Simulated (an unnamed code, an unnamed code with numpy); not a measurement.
## Al7GaN8 (alloy, x = 0.125, one random ordering in a cell of 16 atoms, cell built by hand): Seebeck coefficient, 300 K against p-type doping, fitted and tested on a withheld row

The structure was built from a prototype and need not be the compound's stable phase.

System: Al7GaN8 (alloy, x = 0.125, one random ordering in a cell of 16 atoms, cell built by hand), 7 Al, 1 Ga and 8 N in the cell, space group F-43m. Cell as run: a = 6.202, b = 6.202, c = 6.202 Å, angles 60.0, 60.0, 60.0°, 16 atoms.

Method: DFT r2SCAN, scalar-relativistic, plane waves, PAW; PAW set soft_1 (unnamed code). Settings shared by all rows: cutoff 600 eV. The valence top is 3-fold degenerate, so holes have several branches whose masses depend on direction. Spin–orbit coupling, left out here, would split a branch off, which lowers the hole density of states and the p-type Seebeck coefficient. Semilocal functionals usually give gaps that are too small, and light masses that are too light along with them. Spin–orbit coupling is left out, which can shift and split bands of the heavier elements.

Boltzmann transport in rigid bands with a constant relaxation time, without phonon drag. Mean of the diagonal.

The table, with one value held back:

```tsv
p-type doping (cm⁻³)	Seebeck coefficient, 300 K (μV/K)
1.000e17	918.2
1.000e18	?
3.000e18	625.2
1.000e19	521.5
3.000e19	426.9
1.000e20	323.7
3.000e20	230.8
1.000e21	134.3
```

Choose a law, fit it, and give the withheld Seebeck coefficient, 300 K (p-type doping = 1.000e18 cm⁻³).

**Law.** For a non-degenerate semiconductor the Seebeck coefficient moves by (k/e) ln 10 = 198 μV/K for each decade of carriers, a straight line in log10 n. Only rows with |S| over 200 μV/K (a picked bound, near the onset of degeneracy) and past any maximum of |S| are used. In symbols, S = c0 + c1 log10 n, with Seebeck coefficient, 300 K in μV/K.

**Fit.** Least squares on 6 rows: the means are 19.0718 for log10 n and 507.717 for the value; the sums about the means are Sxx = 7.65163 and Sxy = -1513.98. So c1 = Sxy/Sxx = -197.864 and c0 = 507.717 − c1 × 19.0718 = 4281.35.

```tsv
p-type doping (cm⁻³)	log10 n	computed	fit	computed − fit
1.000e17	17	918.2	917.66	0.54
3.000e18	18.477	625.2	625.42	-0.22
1.000e19	19	521.5	521.93	-0.43
3.000e19	19.477	426.9	427.55	-0.65
1.000e20	20	323.7	324.07	-0.37
3.000e20	20.477	230.8	229.69	1.11
```

The slope is -198 μV/K a decade, 100 % of the non-degenerate 198.

**Prediction.** At p-type doping = 1.000e18 cm⁻³, log10 n = 18, so the law predicts 719.80 μV/K. The computed value is 719.8 μV/K, within one unit of its last digit of the prediction. The row lies between fitted rows, so this is an interpolation. The miss is of the size of the rounding of the printed values.

Measured cost of this study's runs, whether or not they are used above (unnamed code, r2SCAN, Al7GaN8, 16 atoms, k-mesh 4×4×4, cutoff 600 eV), all on 4 threads of Intel Xeon at 2.50GHz (Skylake/Cascade Lake), shared host:

| run | dense mesh | runs | wall time |
| --- | --- | --- | --- |
| SCF | – | 1 | 11 s |
| cell relaxation | – | 3 | 27 to 46 s each |
| SCF, dense-mesh levels and bands, from a saved state | 8×8×8 | 1 | 48 s |
| SCF and states at listed k-points, from a saved state | – | 1 | 79 s |

Each time is that of one step. Some steps read the files of earlier runs, which need not all be listed here.

[Launcher and loader lines and one remark on files are left out of these logs.]

[Logs are printed without paths, hosts, clocks, repeated set-up lines and the standing remarks that a program may print on its own settings, such as how far it seeks lower states.]

[Hosts, paths, dates, database ids (printed as entryN), source tags and the programs' standing remarks are cut or masked in the printed files.]
